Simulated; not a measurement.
Rows from a G0W0 calculation on SnTe (puckered monolayer (GeS type)) (G0W0 on PBE, plane waves, PAW; 2×2×1 mesh, 747 empty bands, screening to 66 eV), in eV. Spin-orbit coupling is left out.

| row | k | band | start | Σx | Σc at the solution | Vxc |
| --- | --- | --- | --- | --- | --- | --- |
| A | (0.000, -0.500, 0.000) | v1 | -4.447 | -13.664 | 0.754 | -12.910 |
| B | (0.000, -0.500, 0.000) | c1 | -2.979 | -8.215 | -3.629 | -11.827 |

**Question.** Work out each quasiparticle level and how far it moved.

The quasiparticle equation reads E = start + Σx + Σc(E) − Vxc.

| row | E (eV) | shift (eV) |
| --- | --- | --- |
| A | -4.447 | +0.0003 |
| B | -2.996 | −0.017 |

Limits: not at the basis limit; coarse mesh for a sheet; no spin-orbit coupling.

Run time: 19 s on 1 × NVIDIA H100 80GB HBM3 (shared by up to 6 runs) with 3 threads of AMD EPYC 7R13 (Zen 3), shared host (G0W0, PBE, SnTe, 4 atoms, k-mesh 2×2×1, cutoff 420 eV, 747 empty bands, screening cutoff 66 eV, contour deformation).

[Runs of the session that timed out or met a known fault of the program may be left out.]

[Cells called generated may have been cut or substituted from an entry of the Crystallography Open Database or the Materials Project.]

[Hosts, paths, dates, database ids (printed as entryN), source tags and the programs' standing remarks are cut or masked in the printed files.]
